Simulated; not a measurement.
# Glassy CaAl2SiO6 (130 atoms): geometry optimisation, part 2 of 2

Aim: bring glassy CaAl2SiO6 (130 atoms) to a nearby minimum of the energy and see what moves.

Kohn-Sham DFT, PBE, PAW (set soft_2), plane waves.

The cell: 26 Al, 13 Ca, 78 O and 13 Si. The quench rate of 20 K/ps is many orders above laboratory rates. The starting topology of bonds comes from the classical model. Only the Γ point is sampled, in a cell whose shortest periodic width is 12 Å.

So far, density (g/cm³): step 4 (local order after relaxation) 2.74.

## 5. Single point at the relaxed geometry

One more single point at the end of the walk gives the fuller output and checks the residual forces.

input.yaml

```yaml
crystal:
  lattice:
    - [11.86329, -0.01192, -0.22923]
    - [-0.01192, 11.95708, 0.15657]
    - [-0.22923, 0.15657, 12.10648]
  atoms:
    - { symbol: Al, position: [0.77405, 0.44648, 0.07962] }
    - { symbol: Al, position: [0.44126, 0.85116, 0.48486] }
    - { symbol: Al, position: [0.34194, 0.89578, 0.11458] }
    - { symbol: Al, position: [0.23615, 0.11761, 0.25717] }
    - { symbol: Al, position: [0.01286, 0.33394, 0.17281] }
    - { symbol: Al, position: [0.175, 0.76096, 0.92821] }
    - { symbol: Al, position: [0.43895, 0.09263, 0.40464] }
    - { symbol: Al, position: [0.09743, 0.57525, 0.23752] }
    - { symbol: Al, position: [0.70002, 0.24376, 0.65524] }
    - { symbol: Al, position: [0.20681, 0.5407, 0.78134] }
    - { symbol: Al, position: [0.54425, 0.03991, 0.1681] }
    - { symbol: Al, position: [0.16138, 0.52433, 0.02671] }
    - { symbol: Al, position: [0.26058, 0.52353, 0.42647] }
    - { symbol: Al, position: [0.46883, 0.36719, 0.36166] }
    - { symbol: Al, position: [0.26049, 0.76725, 0.3081] }
    - { symbol: Al, position: [0.51639, 0.01821, 0.65652] }
    - { symbol: Al, position: [0.78048, 0.98608, 0.41449] }
    - { symbol: Al, position: [0.07521, 0.88541, 0.78361] }
    - { symbol: Al, position: [0.26369, 0.38611, 0.21356] }
    - { symbol: Al, position: [0.58872, 0.48964, 0.55559] }
    - { symbol: Al, position: [0.76387, 0.98498, 0.67745] }
    - { symbol: Al, position: [0.35222, 0.90005, 0.83963] }
    - { symbol: Al, position: [0.93363, 0.83454, 0.56338] }
    - { symbol: Al, position: [0.05579, 0.27187, 0.96596] }
    - { symbol: Al, position: [0.79591, 0.91151, 0.16139] }
    - { symbol: Al, position: [0.50451, 0.66158, 0.91011] }
    - { symbol: Ca, position: [0.61493, 0.88759, 0.90453] }
    - { symbol: Ca, position: [0.9821, 0.17108, 0.6597] }
    - { symbol: Ca, position: [0.85567, 0.37316, 0.37546] }
    - { symbol: Ca, position: [0.80577, 0.16987, 0.14825] }
    - { symbol: Ca, position: [0.66374, 0.4981, 0.79958] }
    - { symbol: Ca, position: [0.19986, 0.25261, 0.52844] }
    [... 92 atom lines left out ...]
    - { symbol: Si, position: [0.04404, 0.46272, 0.58254] }
    - { symbol: Si, position: [0.82257, 0.61146, 0.54128] }
    - { symbol: Si, position: [0.47336, 0.28513, 0.67087] }
    - { symbol: Si, position: [0.99787, 0.77147, 0.30909] }
    - { symbol: Si, position: [0.66836, 0.68607, 0.11574] }
    - { symbol: Si, position: [0.81968, 0.30317, 0.88338] }
kpoints:
  mp_grid: { grid: [1, 1, 1] }
hamiltonian:
  xc: pbe
scf:
  occupations: { method: fixed }
output:
  forces: true
  stress: true
  populations: true
  dos:
    method: { smearing: { sigma: 0.1 } }
    de: 0.1
    projected: { site_lists: { Al: [Al], Ca: [Ca], O: [O], Si: [Si] } }
  eigenvalues: true
  write_density: true
  write_potential: true
  volumetric_format: npy
```

Run with:

```console
$ dft run input.yaml --threads 4 --pin off --max-ram 8192MiB --backend cpu --events-out ev --progress --plain --runs-dir out
```

Run time: 39 s. Hardware: 4 threads of Arm Neoverse V2, shared host; peak memory 2.5 GiB.

The run gave:

```
free energy                                      : -90302.7432 eV
free energy per atom                             : -694.6365 eV/atom
SCF cycles                                       : 9
pressure                                         : -0.004415 GPa
r.m.s. force component                           : 0.01026 eV/Å
longest force                                    : 0.04391 eV/Å
Fermi energy                                     : 4.43 eV
gap (highest filled to lowest empty level) : 3.709 eV
spilling of the projection                       : 0.01182
```

Löwdin charges by element and coordination (they lack the spilled electrons, 0.066 e an atom on average):

```
element  coordination  atoms  mean charge (e)  spread   least    most
     Al           all     26             1.29    0.05    1.18    1.39
     Al             4     24             1.29  0.0506    1.18    1.39
     Al             5      2             1.27  0.0358    1.23    1.31
     Ca           all     13             1.80  0.0185    1.77    1.83
     Ca             5      1             1.81       0    1.81    1.81
     Ca             6      7             1.80  0.0195    1.77    1.83
     Ca             7      4             1.82  0.0081    1.81    1.83
     Ca             8      1             1.79       0    1.79    1.79
      O           all     78           -0.898  0.0708   -1.13  -0.791
      O             2     13           -0.837  0.0403  -0.932  -0.791
      O             3     45           -0.895  0.0596   -1.08  -0.793
      O             4     20           -0.946  0.0759   -1.13  -0.847
     Si           all     13             1.67   0.037    1.60    1.72
```

Density of states as counts of states in windows of 1 eV (from the Fermi level), total and the larger projections:

```csv
from (eV),to (eV),total,O p,Al p,O s
-18,-17,53.9,0.4,3.7,41.5
-17,-16,47.8,0.4,4.6,37.3
-16,-15,9.9,0.1,1.0,8.0
-15,-14,0.9,0.0,0.1,0.8
-14,-10,0.0,0.0,0.0,0.0
-10,-9,1.4,0.9,0.0,0.1
-9,-8,4.6,3.1,0.1,0.3
-8,-7,10.8,7.5,0.3,0.6
-7,-6,22.3,16.3,0.8,0.8
-6,-5,39.2,30.0,2.1,0.9
-5,-4,55.1,43.4,4.0,1.7
-4,-3,78.9,66.7,5.3,1.7
-3,-2,90.0,81.7,3.0,1.1
-2,-1,105.8,99.6,1.9,0.7
-1,0,58.4,55.8,0.7,0.2
0,1,1.6,1.5,0.0,0.0
1,3,0.0,0.0,0.0,0.0
3,4,2.0,0.0,0.1,0.5
4,5,1.2,0.1,0.2,0.1
```

With fixed occupations the program's Fermi level is the highest filled level; weight inside the gap is the broadening of levels at its edges.

Between -26 and -18 eV lie 121 more states.

The levels nearest the highest filled one (over half full), pooled over k-points and spins:

```csv
level less the highest filled one (eV),occupation
-0.335,2
-0.314,2
-0.291,2
-0.247,2
-0.0679,2
0,2
3.71,0
5.02,0
5.04,0
5.21,0
5.33,0
5.36,0
```

Valence density in the ab plane at fractional z = 0.115, with atoms of Al and Ca and O and Si within 0.2 Å of it. It is the smooth field of the valence electrons, not physical close to the nuclei.

Values in e/Å³, 13 rows by 16 columns, each cell a mean:
```
2.1 5.1 1.1 0.3 0.6 0.2 0.4 1.2 0.5 0.1 0.3 0.4 0.2 0.8 1.7 0.4
0.4 0.9 0.2 0.2 0.2 0.1 0.2 0.2 0.1 0.0 0.1 0.5 0.4 0.2 0.2 0.1
0.0 0.0 0.1 0.2 0.2 0.2 0.1 0.0 0.0 0.0 0.4 2.0 0.9 0.1 0.2 0.1
0.1 0.2 0.1 0.0 0.0 0.1 0.1 0.1 0.2 0.3 0.3 0.6 0.3 0.1 0.2 0.2
1.3 3.6 0.6 0.1 0.0 0.0 0.2 0.2 0.7 0.7 0.3 0.9 1.8 0.4 0.1 0.1
0.7 1.9 0.5 0.3 1.1 0.5 0.2 0.2 0.2 0.1 0.1 1.0 3.4 0.6 0.0 0.1
0.1 0.1 0.1 0.8 5.0 1.9 0.1 0.0 0.0 0.1 0.1 0.2 0.3 0.2 0.1 0.0
0.1 0.2 0.1 0.2 0.6 0.3 0.1 0.2 0.2 0.9 2.4 0.6 0.1 0.6 0.6 0.2
0.2 0.2 0.1 0.1 0.1 0.1 0.1 0.3 0.2 0.9 1.8 0.4 0.1 0.2 0.3 0.2
1.6 0.2 0.1 0.3 0.4 0.1 0.1 0.4 1.1 0.4 0.1 0.1 0.2 0.2 0.1 1.1
2.3 0.2 0.0 0.2 0.2 0.1 0.1 1.2 5.2 1.2 0.1 0.2 2.4 2.4 0.3 1.5
0.1 0.0 0.0 0.1 0.3 0.2 0.1 0.3 0.8 0.3 0.1 0.2 0.8 0.8 0.1 0.1
0.4 0.9 0.2 0.7 1.9 0.4 0.2 0.5 0.3 0.2 0.8 1.0 0.2 0.5 1.2 0.3
```
Columns run along a (11.9 Å), rows up along b (12.0 Å). Atoms in or near the plane, at fractional coordinates: Al at (0.34, 0.90), Ca at (0.08, 0.95), O at (0.52, 0.18), O at (0.28, 0.50), O at (0.08, 0.62), Si at (0.52, 0.32), Si at (0.67, 0.69).

Electrostatic potential energy in the ab plane at fractional z = 0.115, with atoms of Al and Ca and O and Si within 0.2 Å of it. With pseudopotentials it is smooth inside the atoms' cores, unlike the true potential.

Ten even steps from '0' (-39 eV) to '9' (11 eV), each cell a mean:
```
500027998776788568889998876753488
510027998666668889999998755578898
864578998668768999999998755579999
888899998766568999999997677789999
999999999988899999999983269999999
999999999999999999998665689988888
999999999999999999974001589987778
987899999999988899872000489988788
930169999998877788775213445999899
941169999999876789998777201799999
998888887679887889999998635899999
999988872017999999999998767899999
999998883128999999999997555689999
999999998789999998997677566579999
778999988899999854562137766788987
557899999999998500044369988999986
667899999999998400038999999999986
579999999999998743478999988889986
149999999999999831389998753368972
379999999988889710179998620037985
999999999888889964689998731158999
999999999988889887778999876789999
988889986689999865568988999999999
753468973379999876568866999974699
```
Columns run along a (11.9 Å; values clipped at the 3rd and 97th percentile), rows up along b (12.0 Å). Atoms in or near the plane, at fractional coordinates: Al at (0.34, 0.90), Ca at (0.08, 0.95), O at (0.52, 0.18), O at (0.28, 0.50), O at (0.08, 0.62), Si at (0.52, 0.32), Si at (0.67, 0.69).

Mean Löwdin charges: Al +1.29, Ca +1.80, O -0.90, Si +1.67 e (they miss 1.2 % of the electrons, so they add up to more than the cell's charge).

The surroundings of O84, which has 2 bonded neighbours where the commonest count for O is 3, nearest first, numbered as they follow in the input and with coordinates relative to it.

```csv
atom,x,y,z,distance (Å),bonds,Löwdin charge (e)
O84,0.00,0.00,0.00,0.00,2,-0.93
Si127,1.18,-0.12,1.04,1.57,4,1.68
Ca32,-2.04,-0.53,-0.63,2.20,6,1.78
O95,2.46,0.87,0.69,2.70,4,-0.85
O47,0.87,0.17,2.62,2.76,2,-0.79
O93,2.13,-1.53,0.96,2.80,3,-0.80
O107,1.79,-0.84,-2.21,2.96,3,-0.79
O97,-0.56,1.30,-2.71,3.05,3,-0.86
Al14,1.19,0.81,-2.69,3.05,4,1.33
```

The column of bonds counts only the pairs O-Al within 2.23 Å, O-Ca within 3.12 Å, O-Si within 2.12 Å; other neighbours, such as metal atoms beside each other in a compound, aren't counted, and periodic images can show an atom twice.

## 6. A run with a doubtful setting

The input is spoilt on purpose; the run shows how that looks.

input.yaml

```yaml
crystal:
  lattice:
    - [11.7561, 0.0, 0.0]
    - [0.0, 11.7561, 0.0]
    - [0.0, 0.0, 11.7561]
  atoms:
    [... the 130 atom lines of step 2 ...]
kpoints:
  mp_grid: { grid: [0, 1, 1] }
hamiltonian:
  xc: pbe
scf:
  occupations: { method: fixed }
  max_iter: 100
output:
  forces: true
```

The job ended after 0.04 s (4 threads; peak memory 0.077 GiB).

The program refused the input before any cycle.

The program's message: “Error: invalid value for `kpoints.mp_grid.grid`: each dimension must be in 1..=255”

The fault in the input: a zero in the k-mesh (kpoints.mp_grid.grid = [0, 1, 1]). The fix is to set kpoints.mp_grid.grid back to [1, 1, 1].

## 7. A repeat

The input is that of the reference in all keys that bear on the result, so the run is a repeat.

input.yaml, the sections that differ from step 6:

```yaml
kpoints:
  mp_grid: { grid: [1, 1, 1] }
scf:
  occupations: { method: fixed }
output:
  forces: true
  stress: true
  populations: true
  dos:
    method: { smearing: { sigma: 0.1 } }
    de: 0.1
    projected: { site_lists: { Al: [Al], Ca: [Ca], O: [O], Si: [Si] } }
  eigenvalues: true
# crystal, hamiltonian: as in step 6
```

Elapsed: 34 s, on 4 threads; peak memory 2.4 GiB; 2.2 min of CPU time.

Geometry and reference: those of the single point at the start.

Forces differ from those of the single point at the start by 0 meV/Å r.m.s., 0 % of their size. It took 1.00 times the reference's time (shared host, so rough).

## 8. Results

```
energy change in the relaxation                  : -91.36 meV/atom
r.m.s. displacement                              : 0.411 Å
largest displacement                             : 1.148 Å
free energy per atom                             : -694.6365 eV/atom
pressure                                         : -0.004415 GPa
r.m.s. force component                           : 0.01026 eV/Å
gap (highest filled to lowest empty level) : 3.709 eV
wall time of the 4 DFT runs                      : 9.4 min
```

In words: Relaxation lowers the energy by 91.4 meV/atom and moves atoms by 0.41 Å r.m.s.; the r.m.s. force component goes from 1.1 to 0.010 eV/Å, the pressure goes from 6.9 to -0.0044 GPa, and the gap from 3.39 to 3.71 eV. Displacements are taken in the final cell, so they leave out its strain. By the final cutoffs 15 of 248 bonded pairs parted and 8 joined. The cell grew by 5.6 % in volume. First to last step the energy falls by 11.876 eV, across changes of basis; the largest move, 1.15 Å, is that of Al9. The O-Ca bonds change most in mean length: from 2.588 Å (spread 0.237) to 2.508 Å (spread 0.206), and their number from 87 to 83. With the cutoffs above, 92 % of Al atoms have 4, 54 % of Ca atoms have 6, 58 % of O atoms have 3 and all Si atoms have 4 bonded neighbours. 74 % of the oxygens bridge two formers (Si and Al) and 12 % are non-bridging; 14 % join three. Filled and empty levels are parted by 3.71 eV (at Γ alone); a semilocal functional tends to put such gaps too low. In a disordered cell it changes from sample to sample, and tail or defect levels can set it.

Caveats: The network of bonds at the start is that of the classical potential that made the cell; in DFT 15 of its 248 bonded pairs passed out of the cutoffs and 8 came within them.

Against the measurements quoted at the start:

```
             quantity  measured  this cell  difference             method of the measurement
nearest Si–O distance     1.6 Å     1.64 Å      +2.7 %  high-energy XRD, Gaussian fit to PDF
nearest Al–O distance    1.75 Å     1.79 Å      +2.3 %  high-energy XRD, Gaussian fit to PDF
 number of O about Al      3.95       4.08      +3.2 %  high-energy XRD, Gaussian fit to PDF
nearest Ca–O distance    2.34 Å     2.39 Å      +2.1 %  high-energy XRD, Gaussian fit to PDF
 number of O about Ca       5.3       6.38     +20.5 %  high-energy XRD, Gaussian fit to PDF
```

The cell differs from the measured distances by up to 2.7 % and neighbour counts by up to 20.5 %. Distances of this cell are positions of the first main peak of g(r), or bond means where the peak is narrow; means over all bonds within a cutoff lie farther out for broad shells. The network comes from the model that made the cell; in DFT 15 of its 248 bonded pairs passed out of the cutoffs and 8 came within them. Our coordination numbers hang on a cutoff, and experiments count neighbours in their own ways.

[Logs are printed without paths, hosts, clocks, repeated set-up lines and the standing remarks that a program may print on its own settings, such as how far it seeks lower states.]

[Hosts, paths, dates, database ids (printed as entryN), source tags and the programs' standing remarks are cut or masked in the printed files.]
